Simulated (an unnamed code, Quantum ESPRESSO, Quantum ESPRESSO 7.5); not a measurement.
**Charging 1T-HgF2, 1 layer**

How does the Fermi level of 1T-HgF2, 1 layer move as charge is added against a counter-electrode?

Calculated with Quantum ESPRESSO 7.5; plane-wave DFT, PBE, GBRV ultrasoft pseudopotentials (geometry by the unnamed code with PAW datasets; geometry under PBE).

### 1. Set-up

The cell holds 3 atoms: 2 F and 1 Hg. Its edges and angles: a = 2.568 Å, b = 2.568 Å, c = 18.193 Å, α = 90.0°, β = 90.0°, γ = 120.0°. It derives from HgF2. Vacuum lies along c.

Structure file:

```cif
data_structure
_symmetry_space_group_name_H-M 'P 1'
_symmetry_Int_Tables_number 1
_cell_length_a 2.5682
_cell_length_b 2.5682
_cell_length_c 18.1926
_cell_angle_alpha 90.000
_cell_angle_beta 90.000
_cell_angle_gamma 120.000
_cell_volume 103.91
loop_
_atom_site_label
_atom_site_type_symbol
_atom_site_fract_x
_atom_site_fract_y
_atom_site_fract_z
_atom_site_occupancy
F1 F 0.66667 0.33333 0.43974 1
Hg2 Hg 0.00000 0.00000 0.50000 1
F3 F 0.33333 0.66667 0.56026 1
```

This sheet is a model structure: its symmetry is held, and its stability is not tested here.

### 2. Relaxation with the unnamed code

The geometry comes first, from a plane-wave PAW code, so that the later runs on this slab share one structure.

File input.yaml:

```yaml
crystal:
  lattice:
    - [2.568164, 0.0, 0.0]
    - [-1.284082, 2.2240952651, 0.0]
    - [0.0, 0.0, 18.1925758578]
  atoms:
    - { symbol: F, position: [0.6666666667, 0.3333333333, 0.4397398182] }
    - { symbol: Hg, position: [0.0, 0.0, 0.5] }
    - { symbol: F, position: [0.3333333333, 0.6666666667, 0.5602601818] }
kpoints:
  mp_grid: { grid: [12, 12, 1] }
hamiltonian:
  xc: pbe
scf:
  occupations: { method: fermi_dirac, width: 0.05 }
  convergence: { dr2_threshold: 1.0e-08 }
efield:
  axis: 3
  dipole_correction: true
  ramp_position: 0.97
  ramp_width: 0.04
relax:
  f_tol: 0.01
  cell: { fix: [c, alpha, beta] }
output:
  write_potential: true
  write_density: true
  volumetric_format: npy
```

Run with:

```bash
dft run input.yaml --threads 4 --pin off --max-ram 8192MiB --backend cpu --events-out ev --progress --plain --runs-dir out
```

Numbers of over 12 decimals in the logs are rounded to 6 here.

The log of the run:

```text
Warning: relax.cell: scf.convergence.dr2_threshold = 1e-8 eV is looser than the 3e-10 eV advised for a relaxation that steers and ends on the stress (1e-10 eV for each atom of the cell: 3). What an SCF threshold leaves in a stress goes as its square root, and in the free energy as the threshold itself, and one threshold admits the most on a small cell: [figures from the program's tests cut] Set scf.convergence.dr2_threshold to 3e-10 eV or tighter. The threshold is an SCF's pass mark: one that does not reach it within its budget of iterations ends unconverged, or closes short of it on a stop that the run arms, and scf.convergence.dr2_threshold's page says what that costs each kind of run
Engine: dft, aarch64-unknown-linux-gnu
Pseudopotentials: kind: paw
Pseudopotential: F, paw, valence charge 7, recommended cutoff 420 eV (normal), F.paw
Pseudopotential: Hg, paw, valence charge 20, recommended cutoff 420 eV (normal), Hg.paw
Functional definition: PBE
  parameter kappa = 0.804
  parameter beta = 0.066725
  exchange = pbe_x(kappa = kappa, mu = beta*pi^2/3)
  correlation = pbe_c(beta = beta)
Crystal: 3 atoms, lattice volume = 103.913 Å³
Basis set: ecut = 420 eV, 2083 PW (Γ), exchange–correlation on 36×36×250 points (8 copies of the dense FFT grid, shifted against one another)
Bands: 21, of which v1, the nominal top of the filled ones, is band 17 counted from 1 (16 counted from 0)
Symmetry: 6 space group operations
k-points: 19 of 144 (time reversal used)
Non-local potential: F, projectors of the file, l = 0: 2, l = 1: 2, l = 2: 1
Non-local potential: Hg, projectors of the file, l = 0: 3, l = 1: 2, l = 2: 2, l = 3: 1
PAW form: soft (Blöchl's): semilocal exchange-correlation on the pseudo side does not see the compensation charge
PAW one-centre angular grid: F, 110 points (default); XC on 64 Gauss nodes
PAW one-centre angular grid: Hg, 590 points (default); XC on 64 Gauss nodes
Initial density: superposition of atomic densities (neutral atoms: chi_scale 0, normalization atom), corrected by the library's trained network
Initial wavefunctions: pseudopotential atomic-orbital guess
Functional: x = pbe(κ = 0.804, μ = 0.219515), c = pbe(β = 0.066725)
SCF iter   1: F=—  HF=-15413.644243 eV  |F-HF|=—  |Δ(HF+E_count)|=         —  Δρ=1.56e-2  dr2=1.34e-1  ethr=1.77e-3  p=0.000 e·Å  D=5.07e-4 V/Å  ΔV_dip=-0.01 eV  dr2_dipole=1.61e-7  V_vac-E_F(+/−)=4.95/4.96 eV  ⟨swp⟩=9.1  Hψ=2642  notcnv=0
efield: sawtooth ramp at fractional position 0.9700 (set: `efield.ramp_position`, or a place that a band, a saddle search or an elastic batch's reference lends), width 0.0400; the density the first Hamiltonian is built on has a dipole p = 0.000 e·Å; the dipole correction subtracts the counter field D = 5.07e-4 V/Å, which shifts the + side's vacuum level by -0.01 eV against the − side's; the planar-averaged density in the ramp window peaks in size at 3.8e-5 e/Å³
preconditioner: auto → none  [insulator: Δε(μ)=1.568 eV  Ē_g=18.616 eV  σ=0.050 eV  W_gap=1.00  n_scr=12 (ndim 8)  ℏωp=18.6 eV  f_vac=0.741  D(μ)=0.00/eV (n_scr^D=0)  ε∞_Penn≈2.0]
SCF iter   2: F=—  HF=-15413.609734 eV  |F-HF|=—  |Δ(HF+E_count)|=   3.45e-2  Δρ=5.53e-3  dr2=6.28e-3  ethr=3.93e-4  p=0.000 e·Å  D=1.33e-4 V/Å  ΔV_dip=-0.00 eV  dr2_dipole=7.56e-9  V_vac-E_F(+/−)=4.22/4.22 eV  ⟨swp⟩=4.1  Hψ=1165  notcnv=0
SCF iter   3: F=—  HF=-15413.611973 eV  |F-HF|=—  |Δ(HF+E_count)|=   2.24e-3  Δρ=2.39e-3  dr2=1.16e-3  ethr=1.85e-5  p=0.000 e·Å  D=2.21e-4 V/Å  ΔV_dip=-0.00 eV  dr2_dipole=1.18e-7  V_vac-E_F(+/−)=4.28/4.28 eV  ⟨swp⟩=3.3  Hψ=780  notcnv=0
SCF iter   4: F=—  HF=-15413.612561 eV  |F-HF|=—  |Δ(HF+E_count)|=   5.88e-4  Δρ=6.46e-4  dr2=3.24e-4  ethr=3.43e-6  p=-0.000 e·Å  D=-4.10e-4 V/Å  ΔV_dip=0.01 eV  dr2_dipole=1.07e-6  V_vac-E_F(+/−)=4.28/4.27 eV  ⟨swp⟩=3.7  Hψ=1005  notcnv=0
SCF iter   5: F=—  HF=-15413.612466 eV  |F-HF|=—  |Δ(HF+E_count)|=   9.48e-5  Δρ=1.12e-4  dr2=6.35e-6  ethr=9.54e-7  p=0.000 e·Å  D=2.54e-4 V/Å  ΔV_dip=-0.00 eV  dr2_dipole=3.66e-7  V_vac-E_F(+/−)=4.27/4.27 eV  ⟨swp⟩=2.6  Hψ=796  notcnv=0
SCF iter   6: F=—  HF=-15413.612579 eV  |F-HF|=—  |Δ(HF+E_count)|=   1.13e-4  Δρ=7.82e-5  dr2=1.35e-5  ethr=1.87e-8  p=-0.000 e·Å  D=-5.54e-4 V/Å  ΔV_dip=0.01 eV  dr2_dipole=1.96e-6  V_vac-E_F(+/−)=4.28/4.27 eV  ⟨swp⟩=3.3  Hψ=972  notcnv=0
SCF iter   7: F=—  HF=-15413.612577 eV  |F-HF|=—  |Δ(HF+E_count)|=   2.80e-6  Δρ=1.35e-5  dr2=2.17e-7  ethr=1.87e-8  p=0.000 e·Å  D=5.56e-5 V/Å  ΔV_dip=-0.00 eV  dr2_dipole=1.20e-8  V_vac-E_F(+/−)=4.27/4.27 eV  ⟨swp⟩=3.1  Hψ=763  notcnv=0
SCF iter   8: F=-15413.612577 eV  HF=-15413.612577 eV  |F-HF|=5.09e-11  |Δ(HF+E_count)|=   6.91e-8  Δρ=4.39e-6  dr2=8.12e-9  ethr=2.94e-11  p=0.000 e·Å  D=1.10e-5 V/Å  ΔV_dip=-0.00 eV  dr2_dipole=3.22e-13  V_vac-E_F(+/−)=4.27/4.27 eV  ⟨swp⟩=10.4  Hψ=3670  notcnv=0
SCF 1 converged in 8 iterations: F = -15413.612577 eV  dr2 = 8.12e-9
  greatest PAW one-centre occupation: 1.003 electrons in one spin orbital (limit 2), on the Hg atom at site 1 (counted from 0), in its partial waves of l = 1
relax step   1: F+E_penalty+E_count = -15413.61257651 eV  Δ(F+E_penalty+E_count) = +0.000e0 eV  max|allowed force component| = 2.048e1 eV/Å  Δτ_max = 0.0000 Å  P = +80.885 GPa  Ω = 103.913 Å³  fix = [c, alpha, beta]  reactions: c +69.241 GPa  (8 SCF iters, accepted)
Crystal: 3 atoms, lattice volume = 112.305 Å³
Basis set: ecut = 420 eV, 2251 PW (Γ), exchange–correlation on 36×36×250 points (8 copies of the dense FFT grid, shifted against one another)
Initial density: handed on by an earlier stage of this run
Initial wavefunctions: those handed on with the density
iter 1 solved again at ethr=1.88e-3 eV; its pass at ethr=3.10e-3 eV (dr2=6.39e-1 eV) is discarded
SCF iter   1: F=—  HF=-15422.602869 eV  |F-HF|=—  |Δ(HF+E_count)|=         —  Δρ=2.80e-2  dr2=6.39e-1  ethr=1.88e-3  p=0.000 e·Å  D=9.47e-6 V/Å  ΔV_dip=-0.00 eV  dr2_dipole=1.29e-11  V_vac-E_F(+/−)=5.41/5.41 eV  ⟨swp⟩=1.0  Hψ=2735  notcnv=0
efield: sawtooth ramp at fractional position 0.9700 (set: `efield.ramp_position`, or a place that a band, a saddle search or an elastic batch's reference lends), width 0.0400; the density the first Hamiltonian is built on has a dipole p = 0.000 e·Å; the dipole correction subtracts the counter field D = 9.47e-6 V/Å, which shifts the + side's vacuum level by -0.00 eV against the − side's; the planar-averaged density in the ramp window peaks in size at 7.3e-6 e/Å³
[...]
relax step  16: F+E_penalty+E_count = -15428.59865630 eV  Δ(F+E_penalty+E_count) = -2.071e-3 eV  max|allowed force component| = 1.101e-2 eV/Å  Δτ_max = 0.0188 Å  P = +0.017 GPa  Ω = 209.190 Å³  energy of the carried Pulay correction = -4.125e-2 eV  fix = [c, alpha, beta]  reactions: c -0.012 GPa  (7 SCF iters, accepted)
relax step  17: F+E_penalty+E_count = -15428.59851951 eV  Δ(F+E_penalty+E_count) = +1.368e-4 eV  max|allowed force component| = 1.917e-4 eV/Å  Δτ_max = 0.0017 Å  P = -0.010 GPa  Ω = 209.275 Å³  energy of the carried Pulay correction = -4.142e-2 eV  fix = [c, alpha, beta]  reactions: c -0.030 GPa  (6 SCF iters, accepted)
relax step  18: F+E_penalty+E_count = -15428.65680342 eV  Δ(F+E_penalty+E_count) = -5.828e-2 eV  max|allowed force component| = 4.498e-3 eV/Å  Δτ_max = 0.0000 Å  P = +0.243 GPa  Ω = 209.275 Å³  fix = [c, alpha, beta]  reactions: c +0.007 GPa  stress off target by 3.61e-1 GPa on what of the cell is left free  SCF on the basis re-selected at this cell (its energy is not comparable with the rows above)  (7 SCF iters)
relax step  19: F+E_penalty+E_count = -15428.65900257 eV  Δ(F+E_penalty+E_count) = -2.199e-3 eV  max|allowed force component| = 4.989e-3 eV/Å  Δτ_max = 0.0189 Å  P = +0.083 GPa  Ω = 212.404 Å³  energy of the carried Pulay correction = -2.567e-3 eV  fix = [c, alpha, beta]  reactions: c -0.003 GPa  (8 SCF iters, accepted)
relax step  20: F+E_penalty+E_count = -15428.65811472 eV  Δ(F+E_penalty+E_count) = +8.879e-4 eV  max|allowed force component| = 1.488e-4 eV/Å  Δτ_max = 0.0137 Å  P = +0.006 GPa  Ω = 214.326 Å³  energy of the carried Pulay correction = -4.315e-3 eV  fix = [c, alpha, beta]  reactions: c +0.007 GPa  (7 SCF iters, accepted)
iter 1 solved again at ethr=8.72e-7 eV; its pass at ethr=3.10e-3 eV (dr2=2.97e-4 eV) is discarded
SCF iter   1: F=—  HF=-15428.660444 eV  |F-HF|=—  |Δ(HF+E_count)|=         —  Δρ=1.84e-4  dr2=6.45e-6  ethr=8.72e-7  p=0.000 e·Å  D=1.64e-6 V/Å  ΔV_dip=-0.00 eV  dr2_dipole=7.28e-12  V_vac-E_F(+/−)=7.18/7.18 eV  ⟨swp⟩=3.6  Hψ=3033  notcnv=0
efield: sawtooth ramp at fractional position 0.9700 (set: `efield.ramp_position`, or a place that a band, a saddle search or an elastic batch's reference lends), width 0.0400; the density the first Hamiltonian is built on has a dipole p = 0.000 e·Å; the dipole correction subtracts the counter field D = 1.64e-6 V/Å, which shifts the + side's vacuum level by -0.00 eV against the − side's; the planar-averaged density in the ramp window peaks in size at 3.8e-6 e/Å³
preconditioner: auto → Resta (q_TF=auto, 2.007 Å⁻¹)  ε∞=2.0  [insulator: Δε(μ)=1.848 eV  Ē_g=13.179 eV  σ=0.050 eV  W_gap=1.00  n_scr=28 (ndim 8)  ℏωp=12.9 eV  f_vac=0.765  D(μ)=0.00/eV (n_scr^D=0)  ε∞_Penn≈2.0  vacuum switching on, ρ_ref=1.3e-2 e/Å³]
SCF iter   2: F=—  HF=-15428.661846 eV  |F-HF|=—  |Δ(HF+E_count)|=   1.40e-3  Δρ=8.61e-5  dr2=2.44e-6  ethr=1.90e-8  p=0.000 e·Å  D=2.54e-6 V/Å  ΔV_dip=-0.00 eV  dr2_dipole=1.09e-11  V_vac-E_F(+/−)=7.18/7.18 eV  ⟨swp⟩=2.0  Hψ=717  notcnv=0
SCF iter   3: F=—  HF=-15428.662379 eV  |F-HF|=—  |Δ(HF+E_count)|=   5.33e-4  Δρ=4.32e-5  dr2=3.82e-7  ethr=7.17e-9  p=0.000 e·Å  D=1.29e-6 V/Å  ΔV_dip=-0.00 eV  dr2_dipole=9.07e-12  V_vac-E_F(+/−)=7.18/7.18 eV  ⟨swp⟩=2.1  Hψ=546  notcnv=0
SCF iter   4: F=—  HF=-15428.662633 eV  |F-HF|=—  |Δ(HF+E_count)|=   2.54e-4  Δρ=2.58e-6  dr2=4.72e-9  ethr=2.94e-11  p=0.000 e·Å  D=2.37e-6 V/Å  ΔV_dip=-0.00 eV  dr2_dipole=1.05e-11  V_vac-E_F(+/−)=7.18/7.18 eV  ⟨swp⟩=11.5  Hψ=3274  notcnv=0
SCF iter   5: F=-15428.662635 eV  HF=-15428.662635 eV  |F-HF|=3.56e-9  |Δ(HF+E_count)|=   2.47e-6  Δρ=1.53e-6  dr2=4.32e-9  ethr=1.39e-11  p=-0.000 e·Å  D=-3.49e-7 V/Å  ΔV_dip=0.00 eV  dr2_dipole=1.51e-10  V_vac-E_F(+/−)=7.18/7.18 eV  ⟨swp⟩=8.3  Hψ=2686  notcnv=0
SCF 21 converged in 5 iterations: F = -15428.662635 eV  dr2 = 4.32e-9
relax step  21: F+E_penalty+E_count = -15428.66263522 eV  Δ(F+E_penalty+E_count) = -4.521e-3 eV  max|allowed force component| = 3.460e-4 eV/Å  Δτ_max = 0.0000 Å  P = +0.015 GPa  Ω = 214.326 Å³  fix = [c, alpha, beta]  reactions: c +0.000 GPa  stress off target by 2.27e-2 GPa on what of the cell is left free  SCF on the basis re-selected at this cell (its energy is not comparable with the rows above)  (5 SCF iters)
basis re-selected at this cell: Δ(F+E_penalty+E_count) = -4.521e-3 eV, ΔP = +0.009 GPa vs the last step (what re-selecting the basis moved, of the pressure what is left beyond the Pulay correction that the steps carried, after the strain that the cell walked since its last selection, with what the two solves' SCF thresholds leave and, on support functions, any second-order correction that the steps lacked; it is no m [...]
WARN: The output density's exchange-correlation potential varies sharply where the density is thin. Do not read a vacuum level from v_tot or v_xc, or from such a field of the output density. On a cell that repeats whose density bears no net charge and no dipole along the vacuum's axis use v_es (v_loc + v_h of the components); under efield.dipole_correction with no amplitude use v_es + v_field, which holds any externa [...]
SCF converged after 5 iterations
Free energy (F): -15428.662635 eV
Harris-Foulkes:  -15428.662635 eV  (|F-HF|=3.56e-9)
Internal energy: -15428.662635 eV  (E = F + TS)
E sigma→0 (E₀):  -15428.662635 eV
Fermi energy:    -4.149077 eV
Dipole field:    D = 0.000016 V/Å  (p = 0.000019 e·Å, saw-weighted, corrected)
Work function:   Φ+ = 7.1805 eV   Φ− = 7.1810 eV
Levels:          The Fermi level and band energies are counted from a zero that moves with the ramp; work functions are not
--- Per-component energies (eV) ---
  E_band       = -900.896895
  E_kinetic    = 1010.902371
  E_local      = -23340.217199  (includes V_loc(G=0)·N_el)
  E_nonlocal   = 223.964096
  E_hartree    = 11118.956003
  E_xc         = -376.359298
  E_vxc        = -461.922788  (∫ρ·V_xc dr)
  E_paw        = -10345.247058  (= ΣΔE_a)
  E_vpaw       = -571.540848  (= ΣTr[D̂ρ^β])
  E_aug_tail   = 0.005296  (compensation charges beyond the density's cutoff)
  E_efield     = 0.000000  (sawtooth field / dipole correction)
  E_vefield    = -0.000097  (∫n·V_field dr)
  E_ewald      = 6279.333153
  E_smearing   = -0.000000  (= −TS)
  E_closure    = -0.000000  (closes the sum)
  Σ components = -15428.662635   (vs F -15428.662635, Δ=0.00e0)
--- Forces (eV/Å), atoms counted from 1 ---
  atom   1  F      0.00000000     0.00000000    -0.00033608
  atom   2  Hg     0.00000000     0.00000000     0.00009227
  atom   3  F     -0.00000000    -0.00000000     0.00027349
  max |Σ_I F_I| component: 2.97e-5 eV/Å
--- Stress (GPa, compression-positive) ---
        0.022690       0.000000       0.000000
        0.000000       0.022690      -0.000000
        0.000000      -0.000000       0.000404
  P = ⅓ Tr σ = 0.0153 GPa (0.153 kbar)
--- Band table (eV; the first three rows and the last of 19) ---
  k-point 0: bands = [... 13 lower, -7.0018, -6.6318, -5.1276, -5.1276, -3.2789, 1.3095, 2.8083, 3.5014]
  k-point 1: bands = [... 13 lower, -6.7848, -6.5989, -5.2300, -5.1544, -3.1110, 1.4393, 2.9014, 3.6111]
  k-point 2: bands = [... 13 lower, -6.7085, -6.5260, -5.4909, -5.2163, -2.6520, 1.8001, 3.1757, 3.9344]
  k-point 18: bands = [... 13 lower, -7.0723, -7.0723, -5.7440, -5.7440, -0.2868, 4.5344, 4.8380, 4.8380]
--- Relaxed structure (17 steps of the walk, 17 accepted, 4 SCFs on fresh bases) ---
  F+E_penalty+E_count = -15428.66263522 eV   max|allowed force component| = 3.460e-4 eV/Å   (the final SCF, on the basis selected at the relaxed cell)
  cell:  # Å, volume = 214.3261 Å³
    - [3.688291, 0, 0]
    - [-1.844145, 3.194153, 0]
    - [0, 0, 18.1925758578]
  atoms:
    - { symbol: F, position: [0.666667, 0.333333, 0.445073] }
    - { symbol: Hg, position: [0, 0, 0.500000] }
    - { symbol: F, position: [0.333333, 0.666667, 0.554927] }
```

It took 25 s on 4 threads of Arm Neoverse V2, shared host; peak memory 0.5 GiB; 93 s of CPU time.

Step by step:

```tsv
step	energy less that of the first step (eV)	largest force component (eV/Å)	pressure (GPa)	volume (Å³)
1	0.0000	20.4822	80.88	103.91
2	-8.7306	9.1341	37.34	112.30
3	-12.0632	3.6939	16.11	123.11
4	-13.1485	1.3978	5.74	134.52
5	-13.3695	0.3935	0.22	143.21
6	-13.3865	0.0798	-0.36	142.40
7	-13.3872	0.0054	-0.59	142.39
8*	-13.9113	0.0164	3.78	142.39
9	-14.2542	0.0558	2.60	154.48
10	-14.4872	0.0847	1.35	167.41
11	-14.5741	0.1022	-0.18	180.52
12	-14.5733	0.0034	-0.22	182.79
13*	-14.8373	0.0148	1.47	182.79
14	-14.9509	0.0334	0.94	194.63
15	-14.9840	0.1037	0.21	209.11
16	-14.9861	0.0110	0.02	209.19
17	-14.9859	0.0002	-0.01	209.27
18*	-15.0442	0.0045	0.24	209.27
19	-15.0464	0.0050	0.08	212.40
20	-15.0455	0.0001	0.01	214.33
21*	-15.0501	0.0003	0.02	214.33
```

Relaxation steps marked * repeat the geometry before them on a plane-wave basis chosen anew for their cell, so energy and pressure can jump there.

Forces are held to the 6 operations that the run works with; a distortion that breaks them can't arise in this run.

```tsv
cell as run	before	after	change
a (Å)	2.568	3.688	+43.6 %
b (Å)	2.568	3.688	+43.6 %
```

The atoms that moved most (Å, along periodic axes as changes of fractional coordinates times the final cell, across vacuum about the mean position):

```tsv
atom	dx	dy	dz	length
F1	0.000	0.000	0.097	0.097
F3	0.000	0.000	-0.097	0.097
```

Final coordinates:

```xyz
3
Lattice="3.6883 0.0000 0.0000 -1.8441 3.1942 0.0000 0.0000 0.0000 18.1926" Properties=species:S:1:pos:R:3
F     1.8441    1.0647    8.0970
Hg    0.0000    0.0000    9.0963
F     0.0000    2.1294   10.0956
```

Read from the output:

| Quantity | Value |
| --- | --- |
| free energy | -15428.6626 eV |
| Fermi energy | -4.149 eV |
| gap by band count | 1.849 eV |
| symmetry operations | 6 |
| dipole along the normal | 1.85e-5 e·Å |
| vacuum level at the upper face over a Fermi level inside the gap | 7.180 eV |
| vacuum level at the lower face over a Fermi level inside the gap | 7.181 eV |

(Part 1 of 5 ends here.)

[Logs are printed without paths, hosts, clocks, repeated set-up lines and the standing remarks that a program may print on its own settings, such as how far it seeks lower states.]

[Hosts, paths, dates, database ids (printed as entryN), source tags and the programs' standing remarks are cut or masked in the printed files.]

[Maps of the electrostatic potential energy from the unnamed code leave out the sawtooth potential of an applied field or a dipole correction, so their vacuum need not be flat; planar profiles and work functions include it.]
